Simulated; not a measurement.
# N on W(100): change of the work function, part 2 of 3

Aim: the work function of W(100) at several coverages of N (hollow site), and the dipole that each adsorbate carries.

Plane-wave DFT, PBE, built-in PAW (the session's first sound run).

So far, work function, upper face (eV): step 2 (the clean slab) 4.14; step 3 (46 atoms, coverage 0.111 ML, cell 3x3) 4.13.

## 4. The covered slab, k-mesh 5×5×1, coverage 0.25 ML

System of this step: W20N (N/W(100)). The cell holds 21 atoms: 20 W and 1 N. Its edges and angles: a = 6.320 Å, b = 6.320 Å, c = 24.886 Å, α = 90.0°, β = 90.0°, γ = 90.0°. Vacuum lies along c.

Another coverage, to see how the dipoles act on each other as their distance changes.

File input.yaml:

```yaml
crystal:
  lattice:
    - [6.32, 0.0, 0.0]
    - [0.0, 6.32, 0.0]
    - [0.0, 0.0, 24.886267364]
  atoms:
    - { symbol: W, position: [0.0, 0.0, 0.3616452346] }
    - { symbol: W, position: [0.25, 0.25, 0.4251340647] }
    - { symbol: W, position: [0.0, 0.0, 0.488499913] }
    - { symbol: W, position: [0.25, 0.25, 0.554531112] }
    - { symbol: W, position: [0.0, 0.0, 0.6118188984] }
    - { symbol: W, position: [0.0, 0.5, 0.3616452346] }
    - { symbol: W, position: [0.25, 0.75, 0.4251340647] }
    - { symbol: W, position: [0.0, 0.5, 0.488499913] }
    - { symbol: W, position: [0.25, 0.75, 0.554531112] }
    - { symbol: W, position: [0.0, 0.5, 0.6118188984] }
    - { symbol: W, position: [0.5, 0.0, 0.3616452346] }
    - { symbol: W, position: [0.75, 0.25, 0.4251340647] }
    - { symbol: W, position: [0.5, 0.0, 0.488499913] }
    - { symbol: W, position: [0.75, 0.25, 0.554531112] }
    - { symbol: W, position: [0.5, 0.0, 0.6118188984] }
    - { symbol: W, position: [0.5, 0.5, 0.3616452346] }
    - { symbol: W, position: [0.75, 0.75, 0.4251340647] }
    - { symbol: W, position: [0.5, 0.5, 0.488499913] }
    - { symbol: W, position: [0.75, 0.75, 0.554531112] }
    - { symbol: W, position: [0.5, 0.5, 0.6118188984] }
    - { symbol: "N", position: [0.25, 0.25, 0.6383547654] }
kpoints:
  mp_grid: { grid: [5, 5, 1] }
hamiltonian:
  xc: pbe
scf:
  occupations: { method: fermi_dirac, width: 0.1 }
  convergence: { dr2_threshold: 1.0e-08 }
efield:
  axis: 3
  dipole_correction: true
  ramp_position: 0.97
  ramp_width: 0.06
relax:
  f_tol: 0.02
  max_steps: 60
  constraints: [{ sites: [0, 1, 5, 6, 10, 11, 15, 16] }]
output:
  bader: true
  dos: { projected: true, e_range: [-8, 4] }
  write_potential: true
  write_density: true
  volumetric_format: npy
  elf: true
```

Run with:

```
$ dft run input.yaml --threads 4 --pin off --max-ram 12288MiB --backend cpu --events-out ev --progress --plain --runs-dir out
```

It took 6.8 min on 4 threads of Arm Neoverse V1, shared host; peak memory 3.7 GiB.

The steps of the relaxation:

```
step  energy less that of the first step (eV)  largest force component (eV/Å)
   1                                   0.0000                          2.9293
   2                                  -0.3290                          1.2503
   3                                  -0.4847                          0.2083
   4                                  -0.4979                          0.1096
   5                                  -0.4959                          0.2142
   6                                  -0.5015                          0.0460
   7                                  -0.5016                          0.0050
```

Relaxation step 5 was tried and not accepted.

Forces are held to the 8 operations that the run works with; a distortion that breaks them can't arise in this run.

The atoms that moved most (Å):

```
atom      dx      dy      dz  length
  W4   0.000   0.000  -0.145   0.145
  W5   0.075   0.075   0.056   0.120
 W15  -0.075   0.075   0.056   0.120
 W10   0.075  -0.075   0.056   0.120
 W20  -0.075  -0.075   0.056   0.120
 N21   0.000   0.000  -0.057   0.057
 W19   0.000   0.000   0.038   0.038
 W18   0.019   0.019   0.009   0.028
```

Final coordinates:

```xyz
21
Lattice="6.3200 0.0000 0.0000 0.0000 6.3200 0.0000 0.0000 0.0000 24.8863" Properties=species:S:1:pos:R:3
W     0.0000    0.0000    9.0000
W     1.5800    1.5800   10.5800
W    -0.0187   -0.0187   12.1657
W     1.5800    1.5800   13.6550
W     0.0752    0.0752   15.2820
W     0.0000    3.1600    9.0000
W     1.5800    4.7400   10.5800
W    -0.0187    3.1787   12.1657
W     1.5800    4.7400   13.8203
W     0.0752    3.0848   15.2820
W     3.1600    0.0000    9.0000
W     4.7400    1.5800   10.5800
W     3.1787   -0.0187   12.1657
W     4.7400    1.5800   13.8203
W     3.0848    0.0752   15.2820
W     3.1600    3.1600    9.0000
W     4.7400    4.7400   10.5800
W     3.1787    3.1787   12.1657
W     4.7400    4.7400   13.8377
W     3.0848    3.0848   15.2820
N     1.5800    1.5800   15.8293
```

This step gave:

```
energy at zero smearing        : -208062.3945 eV
work function, upper face      : 4.042 eV
work function, lower face      : 4.250 eV
dipole along the normal        : 0.04581 e·Å
step between the vacuum levels : -0.2075 eV
```

The density of states has structure finer than the step of the table below, so its rows give means over 0.5 eV, whole bins alone (the curve runs from -8 to 1.98 eV). Peaks (eV: height): -3.52: 55.0, -3.19: 49.4, -2.59: 45.9, -0.09: 41.5, 1.38: 41.9, 1.65: 61.0, 1.92: 52.4.

The density of states by energy, zero at the Fermi level; means over each step:

```
energy (eV)  density of states (states/eV a cell)
       -7.5                                 0.861
       -7.0                                  3.46
       -6.5                                  7.30
       -6.0                                  8.39
       -5.5                                  11.2
       -5.0                                  13.9
       -4.5                                  13.7
       -4.0                                  20.1
       -3.5                                  21.0
       -3.0                                  25.3
       -2.5                                  26.9
       -2.0                                  25.1
       -1.5                                  22.6
       -1.0                                  13.1
       -0.5                                  19.4
        0.0                                  19.4
        0.5                                  16.8
        1.0                                  21.2
        1.5                                  28.2
```

Projected DOS per atom over height of the atomic layer and energy from the Fermi level. Layers: W4 W4 W4 W4 W4 N from below.

Values in states/eV, 22 rows by 6 columns, each cell a mean:
```
1.63 1.28 1.16 1.25 1.35 0.26
1.57 0.94 1.23 0.98 1.62 0.22
1.48 0.59 0.89 0.51 1.27 0.18
1.15 0.46 0.63 0.35 0.93 0.17
2.17 0.38 0.54 0.31 1.28 0.12
2.05 0.64 0.39 0.61 1.40 0.21
0.82 0.51 0.26 0.50 0.98 0.12
1.22 0.84 0.93 0.85 1.11 0.20
1.28 1.05 1.25 1.05 1.22 0.28
1.47 1.29 1.26 1.09 1.13 0.27
1.12 1.45 1.26 1.29 0.87 0.25
0.59 1.19 1.08 1.69 1.43 0.62
0.51 1.00 0.85 1.04 0.70 0.53
1.30 1.53 1.16 0.95 0.65 0.41
0.39 0.58 0.77 0.57 0.33 0.49
0.29 0.77 1.14 0.80 0.32 0.37
0.25 0.66 0.85 0.66 0.33 0.92
0.16 0.38 0.46 0.46 0.29 1.00
0.11 0.22 0.24 0.46 0.61 2.72
0.10 0.20 0.19 0.28 0.27 0.76
0.02 0.05 0.08 0.06 0.03 0.04
0.03 0.10 0.15 0.11 0.04 0.04
```
Columns: height of the atomic layer (Å) from 9 to 15.8 (not evenly spaced); rows upwards: energy from the Fermi level (eV) from -7.96 to 1.95.

Valence density in the ca plane at fractional y = 0.250, with atoms of W and N within 0.2 Å of it. It is the smooth field of the valence electrons, not physical close to the nuclei.

Ten even steps from '0' (0.0 e/Å³) to '9' (5.0 e/Å³), each cell a mean:
```
00000000000000000000000000000000000000000000
00000001111000001111000000000000000000000000
00000014774100014773100000000000000000000000
00000017997200027996100000000000000000000000
00000017997200027996100000000000000000000000
00000013774100014773100000000000000000000000
00000001111000001111000000000000000000000000
00000000000000000000000000000000000000000000
00000000000000000000000000000000000000000000
00000000000000000000000000000000000000000000
00000002442000013431011210000000000000000000
00000015996100038982124531000000000000000000
00000017998200149893125751000000000000000000
00000015996100038982114531000000000000000000
00000002342000013431011210000000000000000000
00000000000000000000000000000000000000000000
00000000000000000000000000000000000000000000
```
Columns run along c (16.0 Å, from fractional 0.30 to 0.95 of the cell), rows up along a (6.3 Å). Atoms in or near the plane, at fractional coordinates: W at (0.43, 0.25), W at (0.55, 0.25), W at (0.43, 0.75), W at (0.56, 0.75), N at (0.64, 0.25).

Electrostatic potential energy in the ca plane at fractional y = 0.250, with atoms of W and N within 0.2 Å of it. With pseudopotentials it is smooth inside the atoms' cores, unlike the true potential.

Ten even steps from '0' (-57 eV) to '9' (9 eV), each cell a mean:
```
99999999889999999889999999999999999999999999
99999987667899987667899999999999999999999999
99999974113799973114799999999999999999999999
99999961001589851002699999999999999999999999
99999961001589851002699999999999999999999999
99999974114799973114799999999999999999999999
99999987667899987667899999999999999999999999
99999999889999999889999999999999999999999999
99999999999999999999999999999999999999999999
99999998778999988788999999999999999999999999
99999986335899874347888789999999999999999999
99999962002689840014873149999999999999999999
99999961001589730003761028999999999999999999
99999972002689841015873259999999999999999999
99999986335899874347888789999999999999999999
99999998888999988788999999999999999999999999
99999999999999999999999999999999999999999999
```
Columns run along c (16.0 Å, from fractional 0.30 to 0.95 of the cell; values clipped at the 3rd and 97th percentile), rows up along a (6.3 Å). Atoms in or near the plane, at fractional coordinates: W at (0.43, 0.25), W at (0.55, 0.25), W at (0.43, 0.75), W at (0.56, 0.75), N at (0.64, 0.25).

ELF in the ca plane at fractional y = 0.250, with atoms of W and N within 0.2 Å of it. It is the smooth field of the valence electrons, not physical close to the nuclei.

Ten even steps from '0' (0.00) to '9' (0.81), each cell a mean:
```
44555554224555553235665443210000000000000000
34455543333455533333566543211000000000000000
23445436776345337776345543211000000000000000
23344237447324247347224433211000000000000000
23344237447324247347224433211000000000000000
23445436776345336775345543211000000000000000
34455543333455533333566543211000000000000000
44555554224555554235665443210000000000000000
44555555445555554445543432100000000000000000
34455553223456542123334554210000000000000000
33455534664356435653358997410000000000000000
23445337667334257584388799620000000000000000
23344237327324265165385289731000000000000000
23445337667334257684378799620000000000000000
33455534554356435653358997410000000000000000
34455553223456542223334554210000000000000000
44555555445555554445543432100000000000000000
```
Columns run along c (16.0 Å, from fractional 0.30 to 0.95 of the cell), rows up along a (6.3 Å). Atoms in or near the plane, at fractional coordinates: W at (0.43, 0.25), W at (0.55, 0.25), W at (0.43, 0.75), W at (0.56, 0.75), N at (0.64, 0.25).

The relaxation took 7 steps and lowered the energy by 0.50 eV; the largest force on the free atoms ends at 0.0050 eV/Å.

By hand: a sheet of dipoles makes a step −p/(ε₀A) in the electron's potential. With e/ε₀ = 180.95 V·Å, p = 0.04581 e·Å and A = 39.94 Å², that is −180.95 × (0.04581) / 39.94 = -0.208 eV, and the two vacuum levels of the run differ by -0.208 eV.

The covered face has 4.04 eV, -0.10 eV against the clean one; the bare back face has moved by +0.00 eV, a measure of how thin the slab is.

## 5. The covered slab, k-mesh 5×5×1, coverage 0.5 ML

System of this step: W10N (N/W(100)). The cell holds 22 atoms: 20 W and 2 N. Its edges and angles: a = 6.320 Å, b = 6.320 Å, c = 24.886 Å, α = 90.0°, β = 90.0°, γ = 90.0°. Vacuum lies along c.

input.yaml: that of step 4 with these lines changed.

```diff
@@ -27,2 +27,3 @@
     - { symbol: "N", position: [0.25, 0.25, 0.6383547654] }
+    - { symbol: "N", position: [0.75, 0.75, 0.6383547654] }
 kpoints:
@@ -49,2 +50 @@
   volumetric_format: npy
-  elf: true
```

Run time: 5.7 min. Hardware: 4 threads; peak memory 3.7 GiB.

Relaxation path:

```
step  energy less that of the first step (eV)  largest force component (eV/Å)
   1                                   0.0000                          4.1460
   2                                  -0.7432                          2.0527
   3                                  -1.0582                          0.1627
   4                                  -1.0624                          0.0510
   5                                  -1.0628                          0.0051
```

Forces are held to the 16 operations that the run works with; a distortion that breaks them can't arise in this run.

The atoms that moved most (Å):

```
atom     dx     dy      dz  length
  W5  0.000  0.000   0.141   0.141
 W10  0.000  0.000   0.141   0.141
 W15  0.000  0.000   0.141   0.141
 W20  0.000  0.000   0.141   0.141
 W19  0.000  0.000  -0.106   0.106
  W4  0.000  0.000  -0.106   0.106
 N21  0.000  0.000  -0.076   0.076
 N22  0.000  0.000  -0.076   0.076
```

Final coordinates:

```xyz
22
Lattice="6.3200 0.0000 0.0000 0.0000 6.3200 0.0000 0.0000 0.0000 24.8863" Properties=species:S:1:pos:R:3
W     0.0000    0.0000    9.0000
W     1.5800    1.5800   10.5800
W     0.0000    0.0000   12.1657
W     1.5800    1.5800   13.6945
W     0.0000    0.0000   15.3666
W     0.0000    3.1600    9.0000
W     1.5800    4.7400   10.5800
W     0.0000    3.1600   12.1657
W     1.5800    4.7400   13.8468
W     0.0000    3.1600   15.3666
W     3.1600    0.0000    9.0000
W     4.7400    1.5800   10.5800
W     3.1600    0.0000   12.1657
W     4.7400    1.5800   13.8468
W     3.1600    0.0000   15.3666
W     3.1600    3.1600    9.0000
W     4.7400    4.7400   10.5800
W     3.1600    3.1600   12.1657
W     4.7400    4.7400   13.6945
W     3.1600    3.1600   15.3666
N     1.5800    1.5800   15.8101
N     4.7400    4.7400   15.8101
```

The relaxation took 5 steps and lowered the energy by 1.1 eV; the largest force on the free atoms ends at 0.0051 eV/Å.

The covered face has 3.44 eV, -0.71 eV against the clean one; the bare back face has moved by +0.01 eV, a measure of how thin the slab is.

## 6. The covered slab, k-mesh 10×10×1, coverage 1 ML

System of this step: W5N (N/W(100)). The cell holds 6 atoms: 5 W and 1 N. Cell: a = 3.160 Å, b = 3.160 Å, c = 24.886 Å, α = 90.0°, β = 90.0°, γ = 90.0°. Vacuum lies along c.

input.yaml, the sections that differ from step 5:

```yaml
crystal:
  lattice:
    - [3.16, 0.0, 0.0]
    - [0.0, 3.16, 0.0]
    - [0.0, 0.0, 24.886267364]
  atoms:
    - { symbol: W, position: [0.0, 0.0, 0.3616452346] }
    - { symbol: W, position: [0.5, 0.5, 0.4251340647] }
    - { symbol: W, position: [0.0, 0.0, 0.488499913] }
    - { symbol: W, position: [0.5, 0.5, 0.554531112] }
    - { symbol: W, position: [0.0, 0.0, 0.6118188984] }
    - { symbol: "N", position: [0.5, 0.5, 0.6383547654] }
kpoints:
  mp_grid: { grid: [10, 10, 1] }
relax:
  f_tol: 0.02
  max_steps: 60
  constraints: [{ sites: [0, 1] }]
output:
  bader: true
  write_potential: true
  write_density: true
  volumetric_format: npy
# hamiltonian, scf, efield: as in step 5
```

Run time: 60 s. Hardware: 4 threads; peak memory 0.62 GiB; 3.9 min of CPU time.

The steps of the relaxation:

```
step  energy less that of the first step (eV)  largest force component (eV/Å)
   1                                   0.0000                          4.2947
   2                                  -0.5815                          1.0581
   3                                  -0.6118                          0.4246
   4                                  -0.6285                          0.1035
   5                                  -0.6294                          0.0294
   6                                  -0.6294                          0.0064
```

The run keeps the 8 symmetry operations that it works with, so distortions that break them were not tested.

The atoms that moved most (Å):

```
atom     dx     dy      dz  length
  W5  0.000  0.000   0.303   0.303
  W4  0.000  0.000  -0.040   0.040
  W3  0.000  0.000   0.031   0.031
  N6  0.000  0.000  -0.022   0.022
```

The relaxed structure:

```xyz
6
Lattice="3.1600 0.0000 0.0000 0.0000 3.1600 0.0000 0.0000 0.0000 24.8863" Properties=species:S:1:pos:R:3
W     0.0000    0.0000    9.0000
W     1.5800    1.5800   10.5800
W     0.0000    0.0000   12.1883
W     1.5800    1.5800   13.7604
W     0.0000    0.0000   15.5288
N     1.5800    1.5800   15.8641
```

The relaxation took 6 steps and lowered the energy by 0.63 eV; the largest force on the free atoms ends at 0.0064 eV/Å.

The covered face has 3.55 eV, -0.59 eV against the clean one; the bare back face has moved by -0.06 eV, a measure of how thin the slab is.

## 7. Work function against coverage

This step: plane-wave DFT, PBE, built-in PAW; work function against coverage.

The runs are now put side by side.

Numbers from this step:

* work function of the clean face: 4.140 eV
* largest change of the work function: -0.7050 eV

Work function of the covered face against coverage:

```
coverage (adsorbates/nm²)  work function of the covered face (eV)
                     0.00                                    4.14
                     1.11                                    4.13
                     2.50                                    4.04
                     5.01                                    3.44
                    10.01                                    3.55
```

The dipole per adsorbate comes from the change of the cell's dipole. Coverage, by row:

```
coverage (1/nm²)  coverage (ML)  work function (eV)  change (eV)  dipole per adsorbate, positive end outwards (debye)  mean height of the added atoms over the highest substrate atom (Å)
           1.113         0.1111                4.13     -0.01065                                                 0.01                                                              0.5154
           2.504           0.25               4.042     -0.09785                                                0.104                                                              0.5472
           5.007            0.5               3.435       -0.705                                                0.381                                                              0.4434
           10.01              1               3.554      -0.5863                                                0.141                                                              0.3353
```

## 8. The 0.25 ML cell at another level of theory, cutoff 420 eV, functional RPBE

This step: plane-wave DFT, RPBE, built-in PAW.

System of this step: W20N (N/W(100)). The cell holds 21 atoms: 20 W and 1 N. Its edges and angles: a = 6.320 Å, b = 6.320 Å, c = 24.886 Å, α = 90.0°, β = 90.0°, γ = 90.0°. Vacuum lies along c.

The geometry is kept and the functional is RPBE.

File input.yaml:

```yaml
crystal:
  lattice:
    - [6.32, 0.0, 0.0]
    - [0.0, 6.32, 0.0]
    - [0.0, 0.0, 24.886267364]
  atoms:
    - { symbol: W, position: [0.0, 0.0, 0.3616452346] }
    - { symbol: W, position: [0.25, 0.25, 0.4251340647] }
    - { symbol: W, position: [-0.0029577032, -0.0029577032, 0.4888534736] }
    - { symbol: W, position: [0.25, 0.25, 0.5486953812] }
    - { symbol: W, position: [0.0118960875, 0.0118960875, 0.6140738824] }
    - { symbol: W, position: [0.0, 0.5, 0.3616452346] }
    - { symbol: W, position: [0.25, 0.75, 0.4251340647] }
    - { symbol: W, position: [-0.0029577032, 0.5029577032, 0.4888534736] }
    - { symbol: W, position: [0.25, 0.75, 0.5553374259] }
    - { symbol: W, position: [0.0118960875, 0.4881039125, 0.6140738824] }
    - { symbol: W, position: [0.5, 0.0, 0.3616452346] }
    - { symbol: W, position: [0.75, 0.25, 0.4251340647] }
    - { symbol: W, position: [0.5029577032, -0.0029577032, 0.4888534736] }
    - { symbol: W, position: [0.75, 0.25, 0.5553374259] }
    - { symbol: W, position: [0.4881039125, 0.0118960875, 0.6140738824] }
    - { symbol: W, position: [0.5, 0.5, 0.3616452346] }
    - { symbol: W, position: [0.75, 0.75, 0.4251340647] }
    - { symbol: W, position: [0.5029577032, 0.5029577032, 0.4888534736] }
    - { symbol: W, position: [0.75, 0.75, 0.5560382002] }
    - { symbol: W, position: [0.4881039125, 0.4881039125, 0.6140738824] }
    - { symbol: "N", position: [0.25, 0.25, 0.6360637442] }
kpoints:
  mp_grid: { grid: [5, 5, 1] }
hamiltonian:
  xc: rpbe
scf:
  occupations: { method: fermi_dirac, width: 0.1 }
  convergence: { dr2_threshold: 1.0e-08 }
efield:
  axis: 3
  dipole_correction: true
  ramp_position: 0.97
  ramp_width: 0.06
output:
  write_potential: true
  write_density: true
  volumetric_format: npy
```

Run time: 72 s. Hardware: 4 threads; peak memory 3.5 GiB.

Numbers from this step:

| Property | Result |
| --- | --- |
| energy at zero smearing | -208319.4163 eV |
| work function, upper face | 3.881 eV |
| work function, lower face | 4.096 eV |
| dipole along the normal | 0.04746 e·Å |
| step between the vacuum levels | -0.2150 eV |

The work function comes to 3.88 eV, -0.16 eV from the first level.

## 9. The 0.25 ML cell at another level of theory, cutoff 420 eV, functional LDA

This step: plane-wave DFT, LDA, built-in PAW.

The geometry is kept and the functional is LDA.

input.yaml: that of step 8 with these lines changed.

```diff
@@ -30,3 +30,3 @@
 hamiltonian:
-  xc: rpbe
+  xc: lda
 scf:
```

The job ended after 68 s (4 threads; peak memory 3.4 GiB; 4.5 min of CPU time).

This step gave:

- energy at zero smearing: -202950.2035 eV
- work function, upper face: 4.372 eV
- work function, lower face: 4.537 eV
- dipole along the normal: 0.03650 e·Å
- step between the vacuum levels: -0.1654 eV

The work function comes to 4.37 eV, +0.33 eV from the first level.

(Part 2 of 3 ends here.)

[Logs are printed without paths, hosts, clocks, repeated set-up lines and the standing remarks that a program may print on its own settings, such as how far it seeks lower states.]

[Hosts, paths, dates, database ids (printed as entryN), source tags and the programs' standing remarks are cut or masked in the printed files.]

[Maps of the electrostatic potential energy from the program leave out the sawtooth potential of an applied field or a dipole correction, so their vacuum need not be flat; planar profiles and work functions include it.]

[The density of states shown here was stored with 400 of the rows of the run's finer table, so its peaks can read low, often by over a quarter, or be missed, and its means over a window can be off by a tenth or more.]
